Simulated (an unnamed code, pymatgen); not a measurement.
# An unknown phase: cell and symmetry from its lines

A single-phase powder gives the lines below with neutrons of λ = 2.52 Å. It contains Ba, Ge and Li. Its calculated density is 4.22 g/cm³.

Simulated with pymatgen: kinematic powder neutron diffraction, constant wavelength, bound coherent scattering lengths of natural elements, Lorentz factor 1/(sin² θ cos θ), nuclear scattering alone; no thermal factor. Listed are lines of intensity 2 or more between 10° and 80°.

2θ in degrees (relative intensity): 34.077 (57), 50.970 (100), 60.997 (34), 71.751 (17), 78.125 (8.1)

Q: What are the crystal system, the lattice parameters and the possible space groups?

The lines index on hexagonal axes, where 1/d² = 4(h² + hk + k²)/(3a²) + l²/c². Least squares over the listed lines gives 4/(3a²) = 0.054080 and 1/c² = 0.062533 Å⁻².

```
2θ (°)  1/d² obs  hkl  1/d² calc
34.077   0.05408  100    0.05408
50.970   0.11661  101    0.11661
60.997   0.16224  110    0.16224
71.751   0.21632  200    0.21632
78.125   0.25013  002    0.25013
```

Cell: a = 4.9654 Å, c = 3.9989 Å; volume 85.4 Å³.

In the true structure no condition holds for general hkl: the lattice is primitive. The space group sets no further condition on zones or rows. Absences alone leave P3, P-3, P312, P321, P3m1, P31m, P-31m, P-3m1, P6, P-6, P6/m, P622, P6mm, P-6m2, P-62m and P6/mmm; intensities must choose among them. The listed lines don't settle it: they also obey conditions that the true group lacks (for one, hhl: l=2n), since the lines that break them are weak, overlapped or out of range. Groups such as P31c, P-31c, P6_3mc, P-62c, P6_3/mmc, P6_3, P6_3/m and P6_322, each with conditions of its own, can't be excluded from this list.

The cell's mass is ρV/1.6605 = 217 u, which 1 × BaLiGe (216.91 u each) matches.

The structure behind the pattern is BaLiGe in P-6m2 (no. 187):

| site | atom | x | y | z |
| --- | --- | --- | --- | --- |
| 1e | Ba | 2/3 | 1/3 | 0 |
| 1d | Ge | 1/3 | 2/3 | 1/2 |
| 1b | Li | 0 | 0 | 1/2 |

A made-up structure: cell and coordinates come from a PBE relaxation of a made-up starting structure.

Wall times of the underlying runs (BaLiGe), all on 4 threads of Intel Xeon Platinum 8375C at 2.90GHz (Ice Lake), shared host:

| program | run | level | atoms | k-mesh | cutoff | wall time |
| --- | --- | --- | --- | --- | --- | --- |
| pymatgen | neutron powder pattern | – | – | – | – | 1.9 s |
| unnamed code | cell relaxation | PBE | 3 | 6×6×7 | 420 eV | 7.1 s |

[Logs are printed without paths, hosts, clocks, repeated set-up lines and the standing remarks that a program may print on its own settings, such as how far it seeks lower states.]

[A formula made up here can match a known compound.]
